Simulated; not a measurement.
## CdTe: band edges, effective masses and transport

How do electrons and holes move in CdTe? Find the band edges, their curvature and the transport coefficients against doping.

Main program and level: unnamed code; DFT r2SCAN, scalar-relativistic, plane waves, PAW; PAW set soft_1.

**1. Set-up**

It takes space group F-43m (No. 216, cubic). The conventional cell has a = 6.482 Å, b = 6.482 Å, c = 6.482 Å, α = 90.00°, β = 90.00°, γ = 90.00°. Nearest to Cd lie 4 Te at 2.81 Å. Te has 4 Cd at 2.81 Å nearest. Farther neighbours and most contacts between anions are not listed.

**2. A first look on a coarse mesh**

A cheap first run: it tells metal from semiconductor and sets the mesh and the occupations of what follows.

input.yaml

```yaml
crystal:
  lattice:
    - [0.0, 3.241, 3.241]
    - [3.241, 0.0, 3.241]
    - [3.241, 3.241, 0.0]
  atoms:
    - { symbol: Cd, position: [0.0, 0.0, 0.0] }
    - { symbol: Te, position: [0.25, 0.25, 0.25] }
kpoints:
  mp_grid: { grid: [6, 6, 6] }
hamiltonian:
  xc: r2scan
  pseudopotentials: { kind: paw, paw: { folder: soft_1 } }
scf:
  occupations: { method: gaussian, width: 0.1 }
output:
  forces: true
  stress: true
  eigenvalues: true
```

Command:

```console
dft run input.yaml --threads 4 --pin off --max-ram 9216MiB --backend cpu --events-out ev --progress --plain --runs-dir out
```

Numbers of over 12 decimals in the logs are rounded to 6 here.

What it wrote:

```text
Engine: dft, x86_64-unknown-linux-gnu
Pseudopotentials: kind: paw
Pseudopotential: Cd, paw, valence charge 20, recommended cutoff 500 eV (meta_gga), soft_1/Cd.paw
Pseudopotential: Te, paw, valence charge 16, recommended cutoff 500 eV (meta_gga), soft_1/Te.paw
Functional definition: r2SCAN
  parameter k0 = 0.174
  parameter k1 = 0.065
  parameter a1 = 4.9479
  exchange = r2scan_x(k0 = k0, k1 = k1, a1 = a1)
  correlation = r2scan_c
Crystal: 2 atoms, lattice volume = 68.087 Å³
Basis set: ecut = 500 eV, 1759 PW (Γ), exchange–correlation on 144×144×144 points (64 copies of the dense FFT grid, shifted against one another)
Bands: 22, of which v1, the nominal top of the filled ones, is band 18 counted from 1 (17 counted from 0)
Symmetry: 24 space group operations
Space group: F-43m (ITA 216), of the structure as read, at distance tolerance 4.1e-5 Å
k-points: 16 of 216 (time reversal used)
Non-local potential: Cd, projectors of the file, l = 0: 3, l = 1: 2, l = 2: 2, l = 3: 1
Non-local potential: Te, projectors of the file, l = 0: 2, l = 1: 2, l = 2: 2, l = 3: 1
PAW form: soft (Blöchl's): semilocal exchange-correlation on the pseudo side does not see the compensation charge
PAW frozen core: Cd, regenerated for the run's functional (the file was generated under x = pbe(κ = 0.804, μ = 0.219515), c = pbe(β = 0.066725))
PAW frozen core: Te, regenerated for the run's functional (the file was generated under x = pbe(κ = 0.804, μ = 0.219515), c = pbe(β = 0.066725))
PAW one-centre angular grid: Cd, 590 points (default); XC on 160 Gauss nodes
PAW one-centre angular grid: Te, 590 points (default); XC on 160 Gauss nodes
Initial density: superposition of atomic densities (chi_scale 0.1, normalization cell, long waves kept (reshape's long-wave potential 0.00 eV rms))
Initial wavefunctions: pseudopotential atomic-orbital guess
Functional: x = r2scan, c = r2scan; τ floored in thin density (d = 2e-4 eV/Å³)
iter 1 solved again at ethr=6.61e-4 eV; its pass at ethr=3.10e-3 eV (dr2=2.38e-1 eV) is discarded
SCF iter   1: F=—  HF=-15264.194259 eV  |F-HF|=—  |Δ(HF+E_count)|=         —  Δρ=2.31e-2  dr2=2.39e-1  dr2_τ=7.60e-3  ethr=6.61e-4  ⟨swp⟩=1.1  Hψ=2224  notcnv=0
preconditioner: auto → none  [insulator: Δε(μ)=1.019 eV  Ē_g=12.249 eV  σ=0.100 eV  W_gap=1.00  n_scr=14 (ndim 8)  ℏωp=19.1 eV  f_vac=0.156  D(μ)=0.00/eV (n_scr^D=0)  ε∞_Penn≈3.4]
SCF iter   2: F=—  HF=-15264.247101 eV  |F-HF|=—  |Δ(HF+E_count)|=   5.28e-2  Δρ=1.01e-2  dr2=4.81e-2  dr2_τ=4.32e-3  ethr=6.61e-4  ⟨swp⟩=4.0  Hψ=762  notcnv=0
SCF iter   3: F=—  HF=-15264.267101 eV  |F-HF|=—  |Δ(HF+E_count)|=   2.00e-2  Δρ=4.97e-3  dr2=9.30e-3  dr2_τ=4.34e-4  ethr=1.34e-4  ⟨swp⟩=2.0  Hψ=629  notcnv=0
SCF iter   4: F=—  HF=-15264.271085 eV  |F-HF|=—  |Δ(HF+E_count)|=   3.98e-3  Δρ=5.94e-4  dr2=9.15e-5  dr2_τ=9.41e-6  ethr=2.58e-5  ⟨swp⟩=2.6  Hψ=697  notcnv=0
SCF iter   5: F=—  HF=-15264.271142 eV  |F-HF|=—  |Δ(HF+E_count)|=   5.71e-5  Δρ=1.33e-4  dr2=8.78e-6  dr2_τ=1.79e-7  ethr=2.54e-7  ⟨swp⟩=2.0  Hψ=537  notcnv=0
SCF iter   6: F=—  HF=-15264.271141 eV  |F-HF|=—  |Δ(HF+E_count)|=   8.44e-7  Δρ=2.79e-5  dr2=1.90e-7  dr2_τ=1.93e-8  ethr=2.44e-8  ⟨swp⟩=2.0  Hψ=580  notcnv=0
SCF iter   7: F=-15264.271142 eV  HF=-15264.271142 eV  |F-HF|=2.38e-9  |Δ(HF+E_count)|=   1.87e-7  Δρ=5.09e-6  dr2=9.33e-9  dr2_τ=7.74e-10  ethr=2.78e-10  ⟨swp⟩=8.6  Hψ=1760  notcnv=0
SCF 1 converged in 7 iterations: F = -15264.271142 eV  dr2 = 9.33e-9
  greatest PAW one-centre occupation: 1.002 electrons in one spin orbital (limit 2), on the Cd atom at site 0 (counted from 0), in its partial waves of l = 0
SCF converged after 7 iterations
Free energy (F): -15264.271142 eV
Harris-Foulkes:  -15264.271142 eV  (|F-HF|=2.38e-9)
Internal energy: -15264.271142 eV  (E = F + TS)
E sigma→0 (E₀):  -15264.271142 eV
Fermi energy:    7.839385 eV
--- Per-component energies (eV) ---
  E_band       = -827.324765
  E_kinetic    = 612.786239
  E_local      = -5813.224916  (includes V_loc(G=0)·N_el)
  E_nonlocal   = 188.069067
  E_hartree    = 2739.901505
  E_xc         = -261.261529
  E_vxc        = -324.657801  (∫ρ·V_xc dr)
  E_paw        = -8819.444407  (= ΣΔE_a)
  E_vpaw       = -991.486740  (= ΣTr[D̂ρ^β])
  E_aug_tail   = 0.000034  (compensation charges beyond the density's cutoff)
  E_vtau       = 21.391470  (kinetic-family band-sum trace: ∫τ·v_τ [+ j·A + Jᵃ·Aᵃ] dr)
  E_ewald      = -3910.817245
  E_core_change = -0.279891  (= ΣΔE_core)
  E_smearing   = -0.000000  (= −TS)
  E_closure    = 0.000000  (closes the sum)
  Σ components = -15264.271142   (vs F -15264.271142, Δ=0.00e0)
--- Forces (eV/Å), atoms counted from 1 ---
  atom   1  Cd     0.00000000     0.00000000    -0.00000000
  atom   2  Te    -0.00000000     0.00000000     0.00000000
  max |Σ_I F_I| component: 3.70e-17 eV/Å
--- Stress (GPa, compression-positive) ---
        1.555115      -0.000000      -0.000000
        0.000000       1.555115       0.000000
       -0.000000       0.000000       1.555115
  P = ⅓ Tr σ = 1.5551 GPa (15.551 kbar)
--- Band table (eV; the first three rows and the last of 16) ---
  k-point 0: bands = [... 14 lower, -1.1029, 7.1990, 7.1990, 7.1990, 8.4713, 12.2456, 12.2456, 12.2456]
  k-point 1: bands = [... 14 lower, -1.1039, 5.5200, 6.9690, 6.9690, 9.4899, 12.3342, 12.5910, 12.5910]
  k-point 2: bands = [... 14 lower, -0.9908, 3.5954, 6.5802, 6.5802, 9.5553, 12.8595, 12.8595, 13.8816]
  k-point 15: bands = [... 14 lower, -0.5085, 2.9529, 4.9332, 5.0372, 11.2858, 11.2943, 14.4029, 14.6567]
```

Wall time 3.6 s (4 threads of Intel Xeon at 2.50GHz (Skylake/Cascade Lake), shared host); peak memory 0.55 GiB.

This step gave:

| Quantity | Value |
| --- | --- |
| free energy | -15264.2711 eV |
| pressure | 1.555 GPa |
| energy per atom | -7632.1356 eV |
| volume per atom | 34.04 Å³/atom |
| VBM k | 0, 0, 0 |
| CBM k | 0, 0, 0 |
| gap on the ground-state mesh | 1.272 eV |
| direct gap on the ground-state mesh | 1.272 eV |

The cell starts compressed (1.6 GPa), and the mesh shows a gap of 1.27 eV.

**3. Relaxing the structure**

Gaps and masses hang on the geometry, which is therefore relaxed at this level first.

Changes to input.yaml since step 2:

```diff
@@ -14,3 +14,3 @@
 scf:
-  occupations: { method: gaussian, width: 0.1 }
+  occupations: { method: gaussian, width: 0.02 }
 output:
@@ -19 +19,6 @@
   eigenvalues: true
+relax:
+  adjacent_minimum: "off"
+  f_tol: 0.005
+  max_steps: 80
+  cell: { stress_tol: 0.05 }
```

What it wrote:

```text
[...]
Crystal: 2 atoms, lattice volume = 68.087 Å³
Basis set: ecut = 500 eV, 1759 PW (Γ), exchange–correlation on 144×144×144 points (64 copies of the dense FFT grid, shifted against one another)
Bands: 22, of which v1, the nominal top of the filled ones, is band 18 counted from 1 (17 counted from 0)
Symmetry: 24 space group operations
[...]
k-points: 16 of 216 (time reversal used)
[...]
SCF iter   7: F=-15264.271142 eV  HF=-15264.271142 eV  |F-HF|=6.34e-9  |Δ(HF+E_count)|=   1.75e-7  Δρ=5.49e-6  dr2=8.98e-9  dr2_τ=2.60e-9  ethr=2.78e-10  ⟨swp⟩=7.5  Hψ=1715  notcnv=0
SCF 1 converged in 7 iterations: F = -15264.271142 eV  dr2 = 8.98e-9
[...]
relax step   1: F+E_penalty+E_count = -15264.27114165 eV  Δ(F+E_penalty+E_count) = +0.000e0 eV  max|allowed force component| = 1.573e-16 eV/Å  Δτ_max = 0.0000 Å  P = +1.555 GPa  Ω = 68.087 Å³  (7 SCF iters, dr2 threshold 1.00e-7 eV, accepted)
Crystal: 2 atoms, lattice volume = 71.917 Å³
Basis set: ecut = 500 eV, 1837 PW (Γ), exchange–correlation on 144×144×144 points (64 copies of the dense FFT grid, shifted against one another)
[...]
SCF iter   8: F=-15264.278330 eV  HF=-15264.278330 eV  |F-HF|=1.29e-9  |Δ(HF+E_count)|=   3.50e-8  Δρ=1.81e-6  dr2=1.82e-9  dr2_τ=1.63e-11  ethr=5.56e-10  ⟨swp⟩=5.2  Hψ=1283  notcnv=0
SCF 2 converged in 8 iterations: F = -15264.278330 eV  dr2 = 1.82e-9
relax step   2: F+E_penalty+E_count = -15264.27833029 eV  Δ(F+E_penalty+E_count) = -7.189e-3 eV  max|allowed force component| = 7.286e-17 eV/Å  Δτ_max = 0.0000 Å  P = -0.744 GPa  Ω = 71.917 Å³  energy of the carried Pulay correction = -1.107e-3 eV  (8 SCF iters, dr2 threshold 2.00e-7 eV, accepted)
Crystal: 2 atoms, lattice volume = 70.631 Å³
Basis set: ecut = 500 eV, 1807 PW (Γ), exchange–correlation on 144×144×144 points (64 copies of the dense FFT grid, shifted against one another)
[...]
SCF iter   6: F=-15264.281926 eV  HF=-15264.281926 eV  |F-HF|=6.59e-8  |Δ(HF+E_count)|=   1.73e-7  Δρ=1.31e-5  dr2=1.36e-7  dr2_τ=5.53e-10  ethr=5.56e-10  ⟨swp⟩=3.0  Hψ=1325  notcnv=0
SCF 3 converged in 6 iterations: F = -15264.281926 eV  dr2 = 1.36e-7
relax step   3: F+E_penalty+E_count = -15264.28192623 eV  Δ(F+E_penalty+E_count) = -3.596e-3 eV  max|allowed force component| = 6.592e-17 eV/Å  Δτ_max = 0.0000 Å  P = -0.049 GPa  Ω = 70.631 Å³  energy of the carried Pulay correction = -7.422e-4 eV  (6 SCF iters, dr2 threshold 2.00e-7 eV, accepted)
[...]
SCF iter   6: F=-15264.282683 eV  HF=-15264.282683 eV  |F-HF|=1.02e-10  |Δ(HF+E_count)|=  5.37e-10  Δρ=1.70e-7  dr2=2.81e-12  dr2_τ=6.70e-12  ethr=1.00e-12  ⟨swp⟩=7.8  Hψ=1804  notcnv=0
SCF 4 converged in 6 iterations: F = -15264.282683 eV  dr2 = 2.81e-12
relax step   4: F+E_penalty+E_count = -15264.28268260 eV  Δ(F+E_penalty+E_count) = -7.564e-4 eV  max|allowed force component| = 7.286e-17 eV/Å  Δτ_max = 0.0000 Å  P = -0.046 GPa  Ω = 70.631 Å³  stress off target by 4.57e-2 GPa  SCF on the basis re-selected at this cell (its energy is not comparable with the rows above)  (6 SCF iters)
basis re-selected at this cell: Δ(F+E_penalty+E_count) = -7.564e-4 eV, ΔP = +0.004 GPa vs the last step (what re-selecting the basis moved, of the pressure what is left beyond the Pulay correction that the steps carried, after the strain that the cell walked since its last selection, with what the two solves' SCF thresholds leave and, on support functions, any second-order correction that the steps lacked; it is no m [...]
SCF converged after 6 iterations
Free energy (F): -15264.282683 eV
[...]
Internal energy: -15264.282683 eV  (E = F + TS)
E sigma→0 (E₀):  -15264.282683 eV
Fermi energy:    7.265437 eV
[...]
--- Stress (GPa, compression-positive) ---
       -0.045671      -0.000000      -0.000000
       -0.000000      -0.045671       0.000000
       -0.000000       0.000000      -0.045671
  P = ⅓ Tr σ = -0.0457 GPa (-0.457 kbar)
--- Band table (eV; the first three rows and the last of 16) ---
  k-point 0: bands = [... 14 lower, -1.5250, 6.6884, 6.6884, 6.6884, 7.8421, 11.7587, 11.7587, 11.7587]
  k-point 1: bands = [... 14 lower, -1.5259, 5.0604, 6.4755, 6.4755, 8.8782, 11.8022, 12.0878, 12.0878]
  k-point 2: bands = [... 14 lower, -1.4112, 3.2352, 6.1129, 6.1129, 8.9916, 12.3540, 12.3540, 13.2645]
  k-point 15: bands = [... 14 lower, -0.9811, 2.6225, 4.5633, 4.6739, 10.7051, 10.8137, 13.8135, 14.0818]
--- Relaxed structure (3 steps of the walk, 3 accepted, 1 SCFs on fresh bases) ---
  F+E_penalty+E_count = -15264.28268260 eV   max|allowed force component| = 7.286e-17 eV/Å   (the final SCF, on the basis selected at the relaxed cell)
  cell:  # Å, volume = 70.6312 Å³
    - [0, 3.280869, 3.280869]
    - [3.280869, 0, 3.280869]
    - [3.280869, 3.280869, 0]
  atoms:
    - { symbol: Cd, position: [0, 0, 0] }
    - { symbol: Te, position: [0.250000, 0.250000, 0.250000] }
```

Wall time 18 s (4 threads); peak memory 0.59 GiB.

The steps of the relaxation:

```csv
step,energy less that of the first step (eV),largest force component (eV/Å),pressure (GPa),volume (Å³)
1,0.0000,0.0000,1.56,68.09
2,-0.0072,0.0000,-0.74,71.92
3,-0.0108,0.0000,-0.05,70.63
4*,-0.0115,0.0000,-0.05,70.63
```

Relaxation steps marked * repeat the geometry before them on a plane-wave basis chosen anew for their cell, so energy and pressure can jump there.

Forces are held to the 24 operations that the run works with; a distortion that breaks them can't arise in this run.

```csv
"conventional cell, symmetrised",before,after,change
a (Å),6.482,6.562,+1.2 %
b (Å),6.482,6.562,+1.2 %
c (Å),6.482,6.562,+1.2 %
volume (Å³/atom),34.04,35.32,+3.7 %
```

The relaxed structure:

```
Cd Te
1.0
     0.00000    3.28087    3.28087
     3.28087    0.00000    3.28087
     3.28087    3.28087    0.00000
Cd Te
1 1
Direct
  0.00000 0.00000 0.00000
  0.25000 0.25000 0.25000
```

Numbers from this step:

| Property | Result |
| --- | --- |
| free energy | -15264.2827 eV |
| pressure | -0.04567 GPa |
| energy per atom | -7632.1413 eV |
| volume per atom | 35.32 Å³/atom |
| gap on the ground-state mesh | 1.154 eV |
| direct gap on the ground-state mesh | 1.154 eV |

The relaxation ends with a pressure of -0.05 GPa.

**4. Tighter thresholds**

The runs that follow take small differences, which need a base closer to rest than an ordinary relaxation gives.

input.yaml, the sections that differ from step 3:

```yaml
crystal:
  lattice:
    - [0.0, 3.2808693188, 3.2808693188]
    - [3.2808693188, 0.0, 3.2808693188]
    - [3.2808693188, 3.2808693188, 0.0]
  atoms:
    - { symbol: Cd, position: [0.0, 0.0, 0.0] }
    - { symbol: Te, position: [0.25, 0.25, 0.25] }
scf:
  occupations: { method: fixed }
relax:
  adjacent_minimum: "off"
  f_tol: 0.001
  max_steps: 60
  cell: { stress_tol: 0.01 }
# kpoints, hamiltonian, output: as in step 3
```

What it wrote:

```text
[...]
Crystal: 2 atoms, lattice volume = 70.631 Å³
Basis set: ecut = 500 eV, 1807 PW (Γ), exchange–correlation on 144×144×144 points (64 copies of the dense FFT grid, shifted against one another)
Bands: 22, of which v1, the nominal top of the filled ones, is band 18 counted from 1 (17 counted from 0)
Symmetry: 24 space group operations
[...]
k-point 15: bands = [... 14 lower, -0.9667, 2.6325, 4.5745, 4.6849, 10.7229, 10.8283, 13.8315, 14.0992]
--- Relaxed structure (3 steps of the walk, 3 accepted, 1 SCFs on fresh bases) ---
[...]
cell:  # Å, volume = 70.5512 Å³
    - [0, 3.279629, 3.279629]
    - [3.279629, 0, 3.279629]
    - [3.279629, 3.279629, 0]
  atoms:
    - { symbol: Cd, position: [0, 0, 0] }
    - { symbol: Te, position: [0.25, 0.25, 0.25] }
[key lines of the parts left out:]
SCF converged after 5 iterations
Free energy (F): -15264.282712 eV
Fermi energy:    6.703832 eV
P = ⅓ Tr σ = -0.0001 GPa (-0.001 kbar)
```

Elapsed: 16 s, on 4 threads; peak memory 0.58 GiB.

Little changed from the start: no atom moved by 0.005 Å and no cell edge by 0.1 %.

Numbers from this step:

```yaml
pressure: -1.24e-4 GPa
energy_per_atom: -7632.1414 eV
volume_per_atom: 35.28 Å³/atom
gap_on_the_ground_state_mesh: 1.157 eV
direct_gap_on_the_ground_state_mesh: 1.157 eV
```

**5. Band mesh and path**

Transport needs the bands over the whole zone. They are solved at fixed density on 16×16×16 points, with empty bands.

input.yaml

```yaml
crystal:
  lattice:
    - [0.0, 3.2796291239, 3.2796291239]
    - [3.2796291239, 0.0, 3.2796291239]
    - [3.2796291239, 3.2796291239, 0.0]
  atoms:
    - { symbol: Cd, position: [0.0, 0.0, 0.0] }
    - { symbol: Te, position: [0.25, 0.25, 0.25] }
kpoints:
  mp_grid: { grid: [6, 6, 6] }
  band_path:
    path:
      - [[0.0, 0.0, 0.0], [-0.5, -0.5, 0.0], [-0.375, -0.375, 0.25]]
      - [[-0.375, 0.0, 0.375], [0.0, 0.0, 0.0], [0.0, 0.0, 0.5], [-0.5, -0.25, 0.25], [-0.5, -0.5, 0.0]]
    npoints: 8
hamiltonian:
  xc: r2scan
  pseudopotentials: { kind: paw, paw: { folder: soft_1 } }
scf:
  occupations: { method: gaussian, width: 0.01 }
  n_extra_bands: 8
output:
  eigenvalues: true
  boltztrap: { nscf_kmesh: [16, 16, 16] }
checkpoint:
  read: start.run
  write: ck
  compress: false
  write_wavefunctions: false
  write_every: 100000
```

What it wrote:

```text
[...]
Crystal: 2 atoms, lattice volume = 70.551 Å³
Basis set: ecut = 500 eV, 1807 PW (Γ), exchange–correlation on 144×144×144 points (64 copies of the dense FFT grid, shifted against one another)
Bands: 26, of which v1, the nominal top of the filled ones, is band 18 counted from 1 (17 counted from 0)
Symmetry: 24 space group operations
[...]
k-points: 16 of 216 (time reversal used)
[...]
SCF iter   2: F=-15264.282712 eV  HF=-15264.282712 eV  |F-HF|=9.46e-11  |Δ(HF+E_count)|=   8.87e-8  Δρ=5.53e-7  dr2=1.16e-10  dr2_τ=3.08e-11  ethr=1.00e-12  ⟨swp⟩=7.9  Hψ=1905  notcnv=0
SCF 1 converged in 2 iterations: F = -15264.282712 eV  dr2 = 1.16e-10
[...]
NSCF: frozen V_eff on 50 k-points
[...]
SCF converged after 2 iterations
Free energy (F): -15264.282712 eV
[...]
Internal energy: -15264.282712 eV  (E = F + TS)
E sigma→0 (E₀):  -15264.282712 eV
Fermi energy:    7.282562 eV
[...]
--- Band table (eV; the first three rows and the last of 16) ---
  k-point 0: bands = [... 14 lower, -1.5121, 6.7038, 6.7038, 6.7038, 7.8612, 11.7735, 11.7735, 11.7735, ... 4 higher]
  k-point 1: bands = [... 14 lower, -1.5129, 5.0743, 6.4905, 6.4905, 8.8968, 11.8183, 12.1031, 12.1031, ... 4 higher]
  k-point 2: bands = [... 14 lower, -1.3983, 3.2461, 6.1271, 6.1271, 9.0088, 12.3694, 12.3694, 13.2833, ... 4 higher]
  k-point 15: bands = [... 14 lower, -0.9667, 2.6325, 4.5745, 4.6849, 10.7229, 10.8283, 13.8315, 14.0992, ... 4 higher]
```

It took 19 s on 4 threads; peak memory 0.6 GiB.

The electronic bands at the labelled points (eV, zero at the Fermi level of the run; v1 is the highest filled band, c1 the lowest empty one):

```csv
point,v3,v2,v1,c1,c2,c3,c4
Γ,-0.58,-0.58,-0.58,0.58,4.49,4.49,4.49
halfway,-3.13,-1.61,-1.61,2.67,3.14,6.34,6.34
X,-4.75,-2.36,-2.36,2.38,2.42,8.66,9.06
halfway,-4.71,-2.64,-2.28,2.47,2.99,7.93,8.37
U,-4.64,-3.03,-2.05,2.67,4.24,7.19,7.33
jump to K,-4.64,-3.03,-2.05,2.67,4.24,7.19,7.33
halfway,-3.48,-1.99,-1.00,2.59,4.69,5.19,5.23
Γ,-0.58,-0.58,-0.58,0.58,4.49,4.49,4.49
halfway,-3.19,-0.98,-0.98,1.78,5.02,5.02,5.13
L,-4.86,-1.31,-1.31,1.62,5.04,5.04,6.78
halfway,-4.67,-2.55,-1.78,2.98,4.39,5.79,7.00
W,-4.61,-2.82,-2.67,3.96,4.38,5.47,6.15
halfway,-4.68,-2.60,-2.52,3.05,3.08,7.33,7.38
X,-4.75,-2.36,-2.36,2.38,2.42,8.66,9.06
```

The electronic bands as a text plot (rows in eV, shown from -4.9 to 4.5 only):

```
    4.3 |++               +      ++++++++++           ++++++
    3.9 |  ++            +                               ++++
    3.5 |    +                                         ++   +
    3.1 |     ++++     ++   ++                        +      +
    2.7 |     +++++++ +  +++  +++                    +        ++
    2.3 |    +    +++++++        ++                             +
    2.0 |                                   +     +++
    1.6 |  ++                      ++    +++ +++++
    1.2 | +                          +
    0.8 |                               +
    0.4 |+                            ++
    0.0 |
   -0.4 |
   -0.8 |****                    ***********
   -1.2 | *  *                ***  ***  *   ********
   -1.5 |  ** **            **   **      **       ****
   -1.9 |       **       ***    *  **               * **
   -2.3 |    *    *******     **           *         *  **    ***
   -2.7 |              **   **   **                   ** *****
   -3.1 |     **         ***                *           *
   -3.5 |                       *
   -3.9 |       **            **             **
   -4.3 |         *         **                 *
   -4.7 |          *********                    *****************
         Γ           X  U|K            Γ         L        W     X
```

The path shows a direct gap of 1.16 eV (valence top at Γ, conduction bottom at Γ).

(Part 1 of 2 ends here.)

[Launcher and loader lines and one remark on files are left out of these logs.]

[Logs are printed without paths, hosts, clocks, repeated set-up lines and the standing remarks that a program may print on its own settings, such as how far it seeks lower states.]

[Hosts, paths, dates, database ids (printed as entryN), source tags and the programs' standing remarks are cut or masked in the printed files.]
